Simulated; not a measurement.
# The stack of 1T-ZrS2 under 1T-HfS2, upper layer turned by 180° under a gate, part 2 of 2

Wanted: Fermi level and gate voltage of the stack of 1T-ZrS2 under 1T-HfS2, upper layer turned by 180° as it is charged.

Plane-wave DFT, PBEsol-D3(BJ), built-in PAW.

So far. Step 9 (Gated layer, added electrons -15×10¹³ per cm²): Against the uncharged case this takes -9.36 V.

## Step 11: Relaxing the charged layer, added electrons -15×10¹³ per cm²

This step: plane-wave DFT, PBEsol-D3(BJ), built-in PAW.

The charged layer is pulled towards the gate and its bonds change, so the atoms are relaxed with one height held.

input.yaml reads:

```yaml
crystal:
  lattice:
    - [3.5786961749, 0.0, 0.0]
    - [-1.7893480874, 3.0992417999, 0.0]
    - [0.0, 0.0, 47.9649228302]
  atoms:
    - { symbol: S, position: [0.6666666667, 0.3333333333, 0.410716808] }
    - { symbol: Zr, position: [0.0, 0.0, 0.4413563824] }
    - { symbol: S, position: [0.3333333333, 0.6666666667, 0.4719384641] }
    - { symbol: S, position: [0.6666666667, 0.3333333333, 0.5288993038] }
    - { symbol: Hf, position: [0.3333333333, 0.6666666667, 0.5590627221] }
    - { symbol: S, position: [0.0, 0.0, 0.589283192] }
  periodic: [true, true, false]
  symmetry: { detect: true }
total_charge: 0.166369
kpoints:
  mp_grid: { grid: [18, 18, 1] }
hamiltonian:
  xc: pbesol
  dispersion: d3bj
scf:
  occupations: { method: fermi_dirac, width: 0.05 }
  convergence: { dr2_threshold: 1.0e-09 }
relax:
  f_tol: 0.003
  max_steps: 50
  constraints: [{ site: 3, fix: z }]
external_charges:
  - { charge: 0, barrier: 10, axis: 3, height: 30.765, sigma: 0.25 }
  - { charge: -0.166369, axis: 3, height: 32.265, sigma: 0.33 }
output:
  write_potential: true
  write_density: true
  volumetric_format: npy
```

On the command line:

```sh
> dft run input.yaml --threads 4 --pin off --max-ram 12288MiB --backend cpu --events-out ev --progress --plain --runs-dir out
```

It took 2.1 min on 4 threads of Intel Xeon 6975P-C (Granite Rapids), shared host; peak memory 1.3 GiB.

Relaxation path:

| step | energy less that of the first step (eV) | largest force component (eV/Å) |
| --- | --- | --- |
| 1 | 0.0000 | 0.5661 |
| 2 | -0.0103 | 0.1090 |
| 3 | -0.0125 | 0.0246 |
| 4 | -0.0125 | 0.0558 |
| 5 | -0.0127 | 0.0043 |
| 6 | -0.0127 | 0.0027 |
| 7 | -0.0127 | 0.0007 |

Relaxation step 4 was tried and not accepted.

Forces are held to the 6 operations that the run works with; a distortion that breaks them can't arise in this run.

The atoms that moved most (Å):

| atom | dx | dy | dz | length |
| --- | --- | --- | --- | --- |
| Zr2 | 0.000 | 0.000 | 0.060 | 0.060 |
| S1 | 0.000 | 0.000 | 0.059 | 0.059 |
| S3 | 0.000 | 0.000 | 0.059 | 0.059 |
| Hf5 | 0.000 | 0.000 | 0.047 | 0.047 |
| S6 | 0.000 | 0.000 | 0.022 | 0.022 |

The relaxed structure:

```cif
data_structure
_symmetry_space_group_name_H-M 'P 1'
_symmetry_Int_Tables_number 1
_cell_length_a 3.5787
_cell_length_b 3.5787
_cell_length_c 47.9649
_cell_angle_alpha 90.000
_cell_angle_beta 90.000
_cell_angle_gamma 120.000
_cell_volume 531.99
loop_
_atom_site_label
_atom_site_type_symbol
_atom_site_fract_x
_atom_site_fract_y
_atom_site_fract_z
_atom_site_occupancy
S1 S 0.66667 0.33333 0.41195 1
Zr2 Zr 0.00000 0.00000 0.44260 1
S3 S 0.33333 0.66667 0.47317 1
S4 S 0.66667 0.33333 0.52890 1
Hf5 Hf 0.33333 0.66667 0.56005 1
S6 S 0.00000 0.00000 0.58973 1
```

This step gave:

* energy at zero smearing: -23275.4832 eV
* potential beyond the upper barrier and gate, less the barrier, from the Fermi level: 14.82 eV

The relaxation took 7 steps and lowered the energy by 0.013 eV; the largest force on the free atoms ends at 6.9e-4 eV/Å.

## Step 12: Relaxing the charged layer, added electrons 15×10¹³ per cm²

Changes to input.yaml since step 11:

```diff
@@ -14,3 +14,3 @@
   symmetry: { detect: true }
-total_charge: 0.166369
+total_charge: -0.166369
 kpoints:
@@ -29,3 +29,3 @@
   - { charge: 0, barrier: 10, axis: 3, height: 30.765, sigma: 0.25 }
-  - { charge: -0.166369, axis: 3, height: 32.265, sigma: 0.33 }
+  - { charge: 0.166369, axis: 3, height: 32.265, sigma: 0.33 }
 output:
```

The job ended after 100 s (4 threads; peak memory 1.3 GiB).

The steps of the relaxation:

| step | energy less that of the first step (eV) | largest force component (eV/Å) |
| --- | --- | --- |
| 1 | 0.0000 | 0.5383 |
| 2 | -0.0053 | 0.3444 |
| 3 | -0.0108 | 0.0255 |
| 4 | -0.0108 | 0.0081 |
| 5 | -0.0108 | 0.0015 |

The run keeps the 6 symmetry operations that it works with, so distortions that break them were not tested.

The atoms that moved most (Å):

| atom | dx | dy | dz | length |
| --- | --- | --- | --- | --- |
| S6 | 0.000 | 0.000 | 0.029 | 0.029 |
| Hf5 | 0.000 | 0.000 | -0.014 | 0.014 |
| S3 | 0.000 | 0.000 | 0.012 | 0.012 |
| S1 | 0.000 | 0.000 | 0.010 | 0.010 |
| Zr2 | 0.000 | 0.000 | 0.008 | 0.008 |

The relaxed structure:

```xyz
6
Lattice="3.5787 0.0000 0.0000 -1.7893 3.0992 0.0000 0.0000 0.0000 47.9649" Properties=species:S:1:pos:R:3
S     1.7893    1.0331   19.7096
Zr    0.0000    0.0000   21.1775
S     0.0000    2.0662   22.6489
S     1.7893    1.0331   25.3686
Hf    0.0000    2.0662   26.8009
S     0.0000    0.0000   28.2941
```

Numbers from this step:

- energy at zero smearing: -23277.3804 eV
- potential beyond the upper barrier and gate, less the barrier, from the Fermi level: -3.168 eV

The relaxation took 5 steps and lowered the energy by 0.011 eV; the largest force on the free atoms ends at 0.0015 eV/Å.

## Step 13: Varying the input: basis.ecutwfc = "550 eV"

A run with a changed input: it repeats the earlier run at 3 × 10¹³ added electrons per cm² with basis.ecutwfc to 550 eV.

input.yaml, the sections that differ from step 12:

```yaml
total_charge: -0.033274
kpoints:
  mp_grid: { grid: [36, 36, 1] }
scf:
  occupations: { method: fermi_dirac, width: 0.05 }
  convergence: { dr2_threshold: 1.0e-10 }
output:
  forces: true
  eigenvalues: true
  write_potential: true
  write_density: true
  volumetric_format: npy
external_charges:
  - { charge: 0, barrier: 10, axis: 3, height: 30.765, sigma: 0.25 }
  - { charge: 0.033274, axis: 3, height: 32.265, sigma: 0.33 }
basis:
  ecutwfc: "550 eV"
# crystal, hamiltonian: as in step 12
# relax: removed
```

Elapsed: 2.7 min, on 4 threads; peak memory 3.1 GiB; 11 min of CPU time.

This step gave:

```yaml
energy_at_zero_smearing: -23277.3353 eV
potential_beyond_the_upper_barrier_and_gate_less_the_barrier_from_the_fermi_level: 3.407 eV
```

Force by atom:

| atom | x (eV/Å) | y (eV/Å) | z (eV/Å) | size |
| --- | --- | --- | --- | --- |
| S1 | 0.000 | 0.000 | 0.003 | 0.003 |
| Zr2 | 0.000 | 0.000 | -0.026 | 0.026 |
| S3 | 0.000 | 0.000 | 0.025 | 0.025 |
| S4 | 0.000 | 0.000 | 0.039 | 0.039 |
| Hf5 | 0.000 | 0.000 | -0.145 | 0.145 |
| S6 | 0.000 | 0.000 | 0.010 | 0.010 |

| quantity | this run | earlier run | difference |
| --- | --- | --- | --- |
| potential beyond the upper barrier and gate, less the barrier, from the Fermi level (eV) | 3.407 | 3.407 | -2.0e-4 |

Nothing in the table moves by 0.01 in its unit.

## Step 14: The same run with other settings: kpoints.mp_grid.shift = [0.5, 0.5, 0.0]

Another changed input: it repeats the earlier run at 3 × 10¹³ added electrons per cm² with kpoints.mp_grid.shift to [0.5, 0.5, 0.0].

Changes to input.yaml since step 13:

```diff
@@ -16,3 +16,3 @@
 kpoints:
-  mp_grid: { grid: [36, 36, 1] }
+  mp_grid: { grid: [36, 36, 1], shift: [0.5, 0.5, 0.0] }
 hamiltonian:
@@ -32,3 +32 @@
   - { charge: 0.033274, axis: 3, height: 32.265, sigma: 0.33 }
-basis:
-  ecutwfc: "550 eV"
```

The job ended after 4.3 min (4 threads; peak memory 4.4 GiB; 17 min of CPU time).

This step gave:

| Quantity | Value |
| --- | --- |
| energy at zero smearing | -23277.3321 eV |

Force by atom:

| atom | x (eV/Å) | y (eV/Å) | z (eV/Å) | size |
| --- | --- | --- | --- | --- |
| S1 | 0.000 | 0.000 | 0.003 | 0.003 |
| Zr2 | 0.000 | 0.000 | -0.026 | 0.026 |
| S3 | 0.000 | 0.000 | 0.025 | 0.025 |
| S4 | 0.000 | 0.000 | 0.038 | 0.038 |
| Hf5 | 0.000 | 0.000 | -0.145 | 0.145 |
| S6 | 0.000 | 0.000 | 0.011 | 0.011 |

| quantity | this run | earlier run | difference |
| --- | --- | --- | --- |
| potential beyond the upper barrier and gate, less the barrier, from the Fermi level (eV) | 3.407 | 3.407 | 0 |

Nothing in the table moves by 0.01 in its unit.

## Step 15: Summary of results

```
gap with uncharged gates                       : 0.845 eV
gate voltage at 15×10¹³ holes per cm²          : -9.36 V
gate voltage at 15×10¹³ electrons per cm²      : +8.95 V
total capacitance near 11.5×10¹³ holes per cm² : 2.71 µF/cm²
```

In words: Putting 15×10¹³ holes per cm² on the layer takes -9.36 V on the gate; how far the Fermi level moves against the bands is taken for single layers without spin and with an even electron count alone. Between the first holes and the first electrons the voltage runs over 4.47 V: the drop across the plates for that charge, plus the way of the Fermi level through the region of the 0.85 eV gap. The zero of the voltage lies where the smearing puts the uncharged Fermi level. Plates 4 Å apart would give 2.21 µF/cm² in vacuum; the computed total runs from 2.1 to 2.90 µF/cm². A value over that of the plates means that the screening charge has its centre outside the outer atoms; a low density of states works the other way. Few carriers sample few k-points, so the slopes at the lowest densities depend on the mesh and on the temperature. The gates are charged sheets behind model barriers, not atoms. Spin-orbit coupling is left out, which matters for the bands of elements this heavy. With this functional, D3(BJ) tends to leave the relaxed cell short of measured lattice constants, by some per cent.

[Logs are printed without paths, hosts, clocks, repeated set-up lines and the standing remarks that a program may print on its own settings, such as how far it seeks lower states.]

[Hosts, paths, dates, database ids (printed as entryN), source tags and the programs' standing remarks are cut or masked in the printed files.]

[Maps of the electrostatic potential energy from the program leave out the sawtooth potential of an applied field or a dipole correction, so their vacuum need not be flat; planar profiles and work functions include it.]
